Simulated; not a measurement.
# 1T-MnO2 monolayer in a perpendicular field

What dipole does a perpendicular field induce in the 1T-MnO2 monolayer, and does the gap follow? A positive field points along +c.

Method: plane-wave DFT, PBE+U-D3(BJ), built-in PAW.

## Step 1: The starting structure

The cell holds 3 atoms: 2 O and 1 Mn. Cell: a = 2.784 Å, b = 2.784 Å, c = 35.241 Å, α = 90.0°, β = 90.0°, γ = 120.0°. Vacuum lies along c.

## Step 2: Relaxation

The starting cell is a guess, so the in-plane lattice and the atoms are relaxed first, with the slab cut off from its images along the normal.

input.yaml reads:

```yaml
crystal:
  lattice:
    - [2.783753, 0.0, 0.0]
    - [-1.3918765, 2.4108008159, 0.0]
    - [0.0, 0.0, 35.2407170856]
  atoms:
    - { symbol: O, position: [0.6666666667, 0.3333333333, 0.4696272201] }
    - { symbol: Mn, position: [0.0, 0.0, 0.5], spin: 4.0 }
    - { symbol: O, position: [0.3333333333, 0.6666666667, 0.5303727799] }
  periodic: [true, true, false]
magnetization:
  spin_polarized: true
kpoints:
  mp_grid: { grid: [12, 12, 1] }
hamiltonian:
  xc: pbe
  dispersion: d3bj
  hubbard: { sites: [{ species: Mn, l: d, u_eff: 2.0 }] }
scf:
  occupations: { method: fermi_dirac, width: 0.05 }
  convergence: { dr2_threshold: 1.0e-09 }
relax:
  f_tol: 0.004
  max_steps: 90
  cell: {}
output:
  write_potential: true
  write_density: true
  volumetric_format: npy
```

Run with:

```bash
$ dft run input.yaml --threads 2 --pin off --max-ram 3072MiB --backend cpu --events-out ev --progress --plain --runs-dir out
```

Numbers of over 12 decimals in the logs are rounded to 6 here.

What it wrote:

```text
Warning: relax.cell: scf.convergence.dr2_threshold = 1e-9 eV is looser than the 2.03531942183e-10 eV advised for a relaxation that steers and ends on the stress (1e-10 eV for each atom of the cell: 3, times the square of relax.cell.stress_2d_tol = 0.05 N/m over 12.1 Å (the atoms' height at the walk's start and 5 Å past either face), 4.118e-2 GPa, over a crystal's default 0.05). What an SCF threshold leaves in a stress goes as its square root, and in the free energy as the threshold itself, and one threshold admits the most on a small cell: [figures from the program's tests cut] Set scf.convergence.dr2_threshold to 2.03531942183e-10 eV or tighter. [rest of the remark cut]
O: projections on atomic orbitals take those of the free atom [He] 2s2 2p4, of charge +0.00 (hamiltonian.pseudopotentials.projection_atoms); the dataset's partial waves leave at most 1.9e-8 of an orbital's norm unspanned inside its sphere
Mn: projections on atomic orbitals take those of the free atom [Ne] 3s2 3p6 3d5 4s2, of charge +0.00 (hamiltonian.pseudopotentials.projection_atoms); the dataset's partial waves leave at most 9.0e-7 of an orbital's norm unspanned inside its sphere
Engine: dft, x86_64-unknown-linux-gnu
Pseudopotentials: kind: paw
Pseudopotential: O, paw, valence charge 6, recommended cutoff 420 eV (normal), O.paw
Pseudopotential: Mn, paw, valence charge 15, recommended cutoff 420 eV (normal), Mn.paw
Functional definition: PBE
  parameter kappa = 0.804
  parameter beta = 0.066725
  exchange = pbe_x(kappa = kappa, mu = beta*pi^2/3)
  correlation = pbe_c(beta = beta)
Crystal: 3 atoms, lattice volume = 236.503 Å³
Basis set: ecut = 420 eV, 4689 PW (Γ), exchange–correlation on 40×40×480 points (8 copies of the dense FFT grid, shifted against one another)
Bands: 20, of which v1, the nominal top of the filled ones, is band 14 counted from 1 (13 counted from 0)
Symmetry: 12 space group operations
Space group: P-3m1 (ITA 164), of the structure as read, at distance tolerance 6.2e-5 Å
Magnetic group: BNS 164.85 (UNI 1315), of the structure as read, at distance tolerance 6.2e-5 Å
k-points: 19 of 144
Non-local potential: O, projectors of the file, l = 0: 2, l = 1: 2, l = 2: 1
Non-local potential: Mn, projectors of the file, l = 0: 3, l = 1: 2, l = 2: 3, l = 3: 1
PAW form: soft (Blöchl's): semilocal exchange-correlation on the pseudo side does not see the compensation charge
PAW one-centre angular grid: O, 110 points (default); XC on 64 Gauss nodes
PAW one-centre angular grid: Mn, 590 points (default); XC on 64 Gauss nodes
Initial density: superposition of atomic densities (neutral atoms: chi_scale 0, normalization atom)
Starting moments: Σ|m| = 4 μB on 1 of 3 sites
Initial wavefunctions: pseudopotential atomic-orbital guess
Functional: x = pbe(κ = 0.804, μ = 0.219515), c = pbe(β = 0.066725)
SCF iter   1: F=—  HF=-5034.293165 eV  |F-HF|=—  |Δ(HF+E_count)|=         —  Δρ=4.89e-2 (↑4.89e-2 ↓3.61e-2)  dr2=1.45e1  dr2_m=6.36e-1  M=3.000 μB ∫|m|=3.445 μB  β_m=0.30  ethr=3.10e-3  ⟨swp⟩=13.2  Hψ=6474  notcnv=0
preconditioner: auto → Resta (q_TF=auto, 1.900 Å⁻¹)  ε∞=1.5  [insulator: Δε(μ)=1.626 eV  Ē_g=14.401 eV  σ=0.050 eV  W_gap=1.00  n_scr=20 (ndim 8)  ℏωp=10.5 eV  f_vac=0.842  D(μ)=0.00/eV (n_scr^D=0)  ε∞_Penn≈1.5  vacuum switching on, ρ_ref=1.5e-2 e/Å³]
spin=Collinear: Resta preconditioning applied to the charge; magnetization (m = ρ↑ − ρ↓) channel mixes plain (no charge-response kernel on spin).
SCF iter   2: F=—  HF=-5032.969267 eV  |F-HF|=—  |Δ(HF+E_count)|=    1.32e0  Δρ=2.88e-2 (↑2.77e-2 ↓2.88e-2)  dr2=6.58e0  dr2_m=1.02e-1  M=3.000 μB ∫|m|=3.430 μB  β_m=0.30  ethr=3.10e-3  ⟨swp⟩=5.5  Hψ=2690  notcnv=0  defer=57
SCF iter   3: F=—  HF=-5032.301001 eV  |F-HF|=—  |Δ(HF+E_count)|=   6.68e-1  Δρ=1.21e-2 (↑1.21e-2 ↓8.90e-3)  dr2=5.23e-1  dr2_m=9.78e-2  M=3.000 μB ∫|m|=3.469 μB  β_m=0.30  ethr=3.10e-3  ⟨swp⟩=4.3  Hψ=2284  notcnv=0  defer=49
SCF iter   4: F=—  HF=-5032.325861 eV  |F-HF|=—  |Δ(HF+E_count)|=   2.49e-2  Δρ=6.44e-3 (↑5.92e-3 ↓6.44e-3)  dr2=9.86e-2  dr2_m=4.31e-2  M=3.000 μB ∫|m|=3.418 μB  β_m=0.30  ethr=1.94e-3  ⟨swp⟩=3.5  Hψ=1576  notcnv=0  defer=51
SCF iter   5: F=—  HF=-5032.364627 eV  |F-HF|=—  |Δ(HF+E_count)|=   3.88e-2  Δρ=4.96e-3 (↑4.96e-3 ↓3.13e-3)  dr2=1.88e-2  dr2_m=3.30e-2  M=3.000 μB ∫|m|=3.377 μB  β_m=0.30  ethr=3.65e-4  ⟨swp⟩=4.4  Hψ=1758  notcnv=0  defer=59
SCF iter   6: F=—  HF=-5032.392277 eV  |F-HF|=—  |Δ(HF+E_count)|=   2.77e-2  Δρ=3.23e-3 (↑3.23e-3 ↓2.98e-3)  dr2=5.50e-4  dr2_m=2.08e-2  M=3.000 μB ∫|m|=3.342 μB  β_m=0.30  ethr=6.97e-5  ⟨swp⟩=3.6  Hψ=1577  notcnv=0  defer=61
SCF iter   7: F=—  HF=-5032.410236 eV  |F-HF|=—  |Δ(HF+E_count)|=   1.80e-2  Δρ=2.86e-3 (↑2.37e-3 ↓2.86e-3)  dr2=9.48e-4  dr2_m=1.47e-2  M=3.000 μB ∫|m|=3.310 μB  β_m=0.30  ethr=2.04e-6  ⟨swp⟩=3.4  Hψ=1750  notcnv=0  defer=61
SCF iter   8: F=—  HF=-5032.421195 eV  |F-HF|=—  |Δ(HF+E_count)|=   1.10e-2  Δρ=2.39e-3 (↑2.39e-3 ↓2.23e-3)  dr2=5.37e-5  dr2_m=1.16e-2  M=3.000 μB ∫|m|=3.284 μB  β_m=0.30  ethr=2.04e-6  ⟨swp⟩=2.5  Hψ=1393  notcnv=0  defer=61
Mixer restart at iter 8: flushing history
spin-set hold released at iteration 8 (site moments contracting): the magnetisation degrees of freedom join the quasi-Newton model from the next iteration; the mixer history was flushed
SCF iter   9: F=—  HF=-5032.428360 eV  |F-HF|=—  |Δ(HF+E_count)|=   7.17e-3  Δρ=2.05e-3 (↑2.05e-3 ↓1.98e-3)  dr2=9.98e-6  dr2_m=8.81e-3  M=3.000 μB ∫|m|=3.261 μB  β_m=0.42  ethr=1.99e-7  ⟨swp⟩=3.5  Hψ=1615  notcnv=0  defer=61
SCF iter  10: F=—  HF=-5032.441409 eV  |F-HF|=—  |Δ(HF+E_count)|=   1.30e-2  Δρ=1.53e-3 (↑1.53e-3 ↓5.39e-4)  dr2=2.28e-3  dr2_m=2.30e-3  M=3.000 μB ∫|m|=3.190 μB  β_m=0.62  ethr=3.70e-8  ⟨swp⟩=5.7  Hψ=2653  notcnv=0  defer=61
SCF iter  11: F=—  HF=-5032.444251 eV  |F-HF|=—  |Δ(HF+E_count)|=   2.84e-3  Δρ=1.36e-3 (↑8.28e-4 ↓1.36e-3)  dr2=1.02e-2  dr2_m=4.21e-4  M=3.000 μB ∫|m|=3.143 μB  β_m=0.50  ethr=3.70e-8  ⟨swp⟩=4.9  Hψ=2429  notcnv=0  defer=62
SCF iter  12: F=—  HF=-5032.443286 eV  |F-HF|=—  |Δ(HF+E_count)|=   9.65e-4  Δρ=4.73e-4 (↑2.65e-4 ↓4.73e-4)  dr2=1.10e-3  dr2_m=7.11e-5  M=3.000 μB ∫|m|=3.141 μB  β_m=0.75  ethr=3.70e-8  ⟨swp⟩=4.8  Hψ=2292  notcnv=0  defer=62
SCF iter  13: F=—  HF=-5032.443199 eV  |F-HF|=—  |Δ(HF+E_count)|=   8.75e-5  Δρ=7.43e-5 (↑5.70e-5 ↓7.43e-5)  dr2=3.01e-5  dr2_m=2.56e-6  M=3.000 μB ∫|m|=3.140 μB  β_m=0.69  ethr=3.70e-8  ⟨swp⟩=3.7  Hψ=1661  notcnv=0  defer=62
[...]
spin=Collinear: Resta preconditioning applied to the charge; magnetization (m = ρ↑ − ρ↓) channel mixes plain (no charge-response kernel on spin).
SCF iter   2: F=—  HF=-5032.989415 eV  |F-HF|=—  |Δ(HF+E_count)|=    1.53e0  Δρ=2.75e-2 (↑2.50e-2 ↓2.75e-2)  dr2=5.58e0  dr2_m=1.24e-1  M=3.000 μB ∫|m|=3.502 μB  β_m=0.30  ethr=3.10e-3  ⟨swp⟩=5.4  Hψ=2649  notcnv=0  defer=58
SCF iter   3: F=—  HF=-5032.465102 eV  |F-HF|=—  |Δ(HF+E_count)|=   5.24e-1  Δρ=1.28e-2 (↑1.28e-2 ↓9.27e-3)  dr2=5.54e-1  dr2_m=1.43e-1  M=3.000 μB ∫|m|=3.499 μB  β_m=0.30  ethr=3.10e-3  ⟨swp⟩=4.1  Hψ=2233  notcnv=0  defer=37
SCF iter   4: F=—  HF=-5032.508091 eV  |F-HF|=—  |Δ(HF+E_count)|=   4.30e-2  Δρ=6.94e-3 (↑6.28e-3 ↓6.94e-3)  dr2=9.15e-2  dr2_m=6.15e-2  M=3.000 μB ∫|m|=3.468 μB  β_m=0.30  ethr=2.05e-3  ⟨swp⟩=3.4  Hψ=1644  notcnv=0  defer=37
SCF iter   5: F=—  HF=-5032.560754 eV  |F-HF|=—  |Δ(HF+E_count)|=   5.27e-2  Δρ=5.76e-3 (↑5.76e-3 ↓3.61e-3)  dr2=2.22e-2  dr2_m=4.84e-2  M=3.000 μB ∫|m|=3.431 μB  β_m=0.30  ethr=3.39e-4  ⟨swp⟩=4.2  Hψ=1792  notcnv=0  defer=49
SCF iter   6: F=—  HF=-5032.593057 eV  |F-HF|=—  |Δ(HF+E_count)|=   3.23e-2  Δρ=3.57e-3 (↑3.57e-3 ↓3.37e-3)  dr2=4.88e-4  dr2_m=2.80e-2  M=3.000 μB ∫|m|=3.404 μB  β_m=0.30  ethr=8.21e-5  ⟨swp⟩=3.4  Hψ=1536  notcnv=0  defer=53
SCF iter   7: F=—  HF=-5032.613069 eV  |F-HF|=—  |Δ(HF+E_count)|=   2.00e-2  Δρ=3.07e-3 (↑2.52e-3 ↓3.07e-3)  dr2=1.13e-3  dr2_m=1.81e-2  M=3.000 μB ∫|m|=3.378 μB  β_m=0.30  ethr=1.81e-6  ⟨swp⟩=3.3  Hψ=1827  notcnv=0  defer=53
SCF iter   8: F=—  HF=-5032.624582 eV  |F-HF|=—  |Δ(HF+E_count)|=   1.15e-2  Δρ=2.49e-3 (↑2.49e-3 ↓2.31e-3)  dr2=9.50e-5  dr2_m=1.34e-2  M=3.000 μB ∫|m|=3.356 μB  β_m=0.30  ethr=1.81e-6  ⟨swp⟩=2.8  Hψ=1470  notcnv=0  defer=53
Mixer restart at iter 8: flushing history
spin-set hold released at iteration 8 (site moments contracting): the magnetisation degrees of freedom join the quasi-Newton model from the next iteration; the mixer history was flushed
SCF iter   9: F=—  HF=-5032.631747 eV  |F-HF|=—  |Δ(HF+E_count)|=   7.16e-3  Δρ=2.04e-3 (↑2.04e-3 ↓1.99e-3)  dr2=1.15e-5  dr2_m=9.45e-3  M=3.000 μB ∫|m|=3.338 μB  β_m=0.52  ethr=3.52e-7  ⟨swp⟩=3.0  Hψ=1543  notcnv=0  defer=53
SCF iter  10: F=—  HF=-5032.644326 eV  |F-HF|=—  |Δ(HF+E_count)|=   1.26e-2  Δρ=1.56e-3 (↑1.56e-3 ↓1.97e-4)  dr2=4.58e-3  dr2_m=1.74e-3  M=3.000 μB ∫|m|=3.270 μB  β_m=0.61  ethr=4.24e-8  ⟨swp⟩=4.8  Hψ=2408  notcnv=0  defer=53
SCF iter  11: F=—  HF=-5032.645246 eV  |F-HF|=—  |Δ(HF+E_count)|=   9.20e-4  Δρ=1.09e-3 (↑4.87e-4 ↓1.09e-3)  dr2=5.09e-3  dr2_m=4.44e-4  M=3.000 μB ∫|m|=3.244 μB  β_m=0.57  ethr=4.24e-8  ⟨swp⟩=5.7  Hψ=2588  notcnv=0  defer=53
SCF iter  12: F=—  HF=-5032.644925 eV  |F-HF|=—  |Δ(HF+E_count)|=   3.20e-4  Δρ=4.89e-4 (↑2.01e-4 ↓4.89e-4)  dr2=9.50e-4  dr2_m=9.47e-5  M=3.000 μB ∫|m|=3.236 μB  β_m=0.78  ethr=4.24e-8  ⟨swp⟩=3.7  Hψ=1902  notcnv=0  defer=51
SCF iter  13: F=—  HF=-5032.644862 eV  |F-HF|=—  |Δ(HF+E_count)|=   6.31e-5  Δρ=8.65e-5 (↑6.60e-5 ↓8.65e-5)  dr2=3.62e-5  dr2_m=4.70e-6  M=3.000 μB ∫|m|=3.231 μB  β_m=0.67  ethr=4.24e-8  ⟨swp⟩=3.6  Hψ=1709  notcnv=0  defer=51
SCF iter  14: F=—  HF=-5032.644859 eV  |F-HF|=—  |Δ(HF+E_count)|=   3.13e-6  Δρ=1.31e-5 (↑9.01e-6 ↓1.31e-5)  dr2=1.90e-7  dr2_m=2.47e-7  M=3.000 μB ∫|m|=3.230 μB  β_m=0.83  ethr=4.24e-8  ⟨swp⟩=2.8  Hψ=1316  notcnv=0  defer=51
SCF iter  15: F=—  HF=-5032.644859 eV  |F-HF|=—  |Δ(HF+E_count)|=   1.10e-7  Δρ=2.17e-6 (↑2.17e-6 ↓1.07e-6)  dr2=3.99e-9  dr2_m=5.06e-9  M=3.000 μB ∫|m|=3.230 μB  β_m=0.92  ethr=7.05e-10  ⟨swp⟩=3.9  Hψ=1692  notcnv=0  defer=51
SCF iter  16: F=—  HF=-5032.644859 eV  |F-HF|=—  |Δ(HF+E_count)|=   3.39e-9  Δρ=7.17e-7 (↑7.17e-7 ↓2.53e-7)  dr2=1.22e-9  dr2_m=2.46e-10  M=3.000 μB ∫|m|=3.230 μB  β_m=0.81  ethr=3.70e-12  ⟨swp⟩=4.8  Hψ=2346  notcnv=0
SCF iter  17: F=-5032.644859 eV  HF=-5032.644859 eV  |F-HF|=6.91e-11  |Δ(HF+E_count)|=  1.64e-10  Δρ=1.32e-7 (↑1.32e-7 ↓4.90e-8)  dr2=3.50e-11  dr2_m=1.28e-11  M=3.000 μB ∫|m|=3.230 μB  ethr=3.70e-12  ⟨swp⟩=2.8  Hψ=1541  notcnv=0
SCF 1 converged in 17 iterations: F = -5032.644859 eV  dr2 = 3.50e-11
a single-point calculation of the run's input, under the relaxation's own `scf.mixing.negative_modes` where the relaxation goes by `scf.lower_state_search: light` itself or types `scf.max_iter`, was made at the relaxed geometry, from the atoms, in 17 SCF iterations in all. It converged +0.0 meV from the relaxation's final energy, with moments (-0.03, 2.66, -0.03 Bohr magnetons, atom by atom), which does not count as lower, and the relaxation's result stands. No further magnetic order was relaxed to its end, and one can end lower (see `relax.adjacent_minimum`).
SCF converged after 8 iterations
an eigenvalue changed by more than its tolerance at an iteration that met the thresholds in force, so the SCF went on 3 times, its first undamped step at iteration 6: the last check found none over its tolerance
Magnetization: 3.0000 μB (15.0000 up, 12.0000 down)
Absolute magnetization: 3.2313 μB (∫|ρ↑−ρ↓|, with the PAW one-centre terms)
Spin contamination: 0.0692 ħ² per cell (⟨S²⟩ above its minimum at these occupations)
Per-site moments (μB) at R_I (Å): [(-0.032526, 0.792206), (2.656658, 0.792206), (-0.032526, 0.792206)]
Free energy (F): -5032.644859 eV
Harris-Foulkes:  -5032.644859 eV  (|F-HF|=8.19e-12)
Internal energy: -5032.644859 eV  (E = F + TS)
E sigma→0 (E₀):  -5032.644859 eV
Fermi energy:    -7.138608 eV
--- Per-component energies (eV) ---
  E_band       = -782.448628
  E_kinetic    = 647.363288
  E_local      = -75146.848186  (includes V_loc(G=0)·N_el)
  E_nonlocal   = 333.643067
  E_hartree    = 37038.983234
  E_xc         = -260.211115
  E_vxc        = -332.402857  (∫ρ·V_xc dr)
  E_hubbard    = 1.284034  (on-site DFT+U / exact-exchange correction)
  E_vhub       = -2.480465  (the Hubbard potential's part of the band-sum identity)
  E_paw        = -1610.634555  (= ΣΔE_a)
  E_vpaw       = -359.694707  (= ΣTr[D̂ρ^β])
  E_aug_tail   = 0.004829  (compensation charges beyond the density's cutoff)
  E_ewald      = 33964.032570
  E_disp       = -0.262025  (pairwise vdW)
  E_smearing   = -0.000000  (= −TS)
  E_closure    = -0.000000  (closes the sum)
  Σ components = -5032.644859   (vs F -5032.644859, Δ=0.00e0)
--- Forces (eV/Å), atoms counted from 1 ---
  atom   1  O     -0.00000000    -0.00000000    -0.00016706
  atom   2  Mn     0.00000000     0.00000000     0.00000000
  atom   3  O      0.00000000     0.00000000     0.00016706
  max |Σ_I F_I| component: 9.25e-18 eV/Å
--- 2D stress c σ (N/m, compression-positive) ---
        0.045316       0.000000      -0.000000
        0.000000       0.045316      -0.000000
       -0.000000      -0.000000       0.000000
  P = ½ c Tr σ = 0.0453 N/m
--- Band table (eV; the first three rows and the last of 38) ---
  k-point 0 ↑: bands = [... 10 lower, -10.9952, -9.2002, -8.8436, -8.8436, -8.3951, -4.8510, -4.8510, -0.9671, ... 2 higher]
  k-point 1 ↑: bands = [... 10 lower, -11.1208, -9.1361, -9.0442, -8.7834, -8.2860, -5.0873, -4.9011, -0.7366, ... 2 higher]
  k-point 2 ↑: bands = [... 10 lower, -11.3970, -9.5146, -8.7164, -8.7160, -8.2885, -5.6182, -5.0079, -0.1203, ... 2 higher]
  k-point 18 ↓: bands = [... 10 lower, -10.1992, -10.1992, -5.6306, -5.0073, -5.0073, -3.9034, -3.9034, 5.9702, ... 2 higher]
  the weakly bound empty levels are not read free of the cell's end (hubbard_term)
--- Relaxed structure (6 steps of the walk, 6 accepted, 2 SCFs on fresh bases) ---
  F+E_penalty+E_count = -5032.64485916 eV   max|allowed force component| = 1.671e-4 eV/Å   (the final SCF, on the basis selected at the relaxed cell)
  cell:  # Å, volume = 253.8977 Å³
    - [2.884309, 0.0, 0]
    - [-1.442154, 2.497885, 0]
    - [0, 0, 35.2407170856]
  atoms:
    - { symbol: O, position: [0.666667, 0.333333, 0.472853] }
    - { symbol: Mn, position: [0, 0, 0.500000] }
    - { symbol: O, position: [0.333333, 0.666667, 0.527147] }
```

It took 37 s on 2 threads of Intel Xeon 6975P-C (Granite Rapids), shared host; peak memory 0.74 GiB.

Step by step:

| step | energy less that of the first step (eV) | largest force component (eV/Å) | volume (Å³) |
| --- | --- | --- | --- |
| 1 | 0.0000 | 1.3495 | 236.50 |
| 2 | -0.1765 | 0.3682 | 249.81 |
| 3 | -0.1847 | 0.0526 | 252.93 |
| 4 | -0.1851 | 0.0008 | 252.45 |
| 5 | -0.1850 | 0.0003 | 252.75 |
| 6* | -0.2012 | 0.0012 | 252.75 |
| 7 | -0.2010 | 0.0001 | 253.90 |
| 8* | -0.2017 | 0.0002 | 253.90 |
| 8* | -0.2017 | 0.0002 | 253.90 |

Relaxation steps marked * repeat the geometry before them on a plane-wave basis chosen anew for their cell, so energy and pressure can jump there.

The run keeps the 12 symmetry operations that it works with, so distortions that break them were not tested.

| cell as run | before | after | change |
| --- | --- | --- | --- |
| a (Å) | 2.784 | 2.884 | +3.6 % |
| b (Å) | 2.784 | 2.884 | +3.6 % |

The atoms that moved most (Å, along periodic axes as changes of fractional coordinates times the final cell, across vacuum about the mean position):

| atom | dx | dy | dz | length |
| --- | --- | --- | --- | --- |
| O1 | 0.000 | 0.000 | 0.114 | 0.114 |
| O3 | 0.000 | 0.000 | -0.114 | 0.114 |

The relaxed structure:

```xyz
3
Lattice="2.8843 0.0000 0.0000 -1.4422 2.4979 0.0000 0.0000 0.0000 35.2407" Properties=species:S:1:pos:R:3
O     1.4422    0.8326   16.6637
Mn    0.0000    0.0000   17.6204
O     0.0000    1.6653   18.5770
```

This step gave:

```
total moment      : 3.000 μB
site moments      : -0.03253, 2.657, -0.03253 μB
gap on the k-mesh : 2.260 eV
```

Site moment by atom:

| atom | site moment (μB) |
| --- | --- |
| O1 | -0.03 |
| Mn2 | 2.66 |
| O3 | -0.03 |

The lattice constant a goes from 2.784 to 2.884 Å.

[end of part 1 of 4]

[Logs are printed without paths, hosts, clocks, repeated set-up lines and the standing remarks that a program may print on its own settings, such as how far it seeks lower states.]

[Hosts, paths, dates, database ids (printed as entryN), source tags and the programs' standing remarks are cut or masked in the printed files.]

[Maps of the electrostatic potential energy from the program leave out the sawtooth potential of an applied field or a dipole correction, so their vacuum need not be flat; planar profiles and work functions include it.]
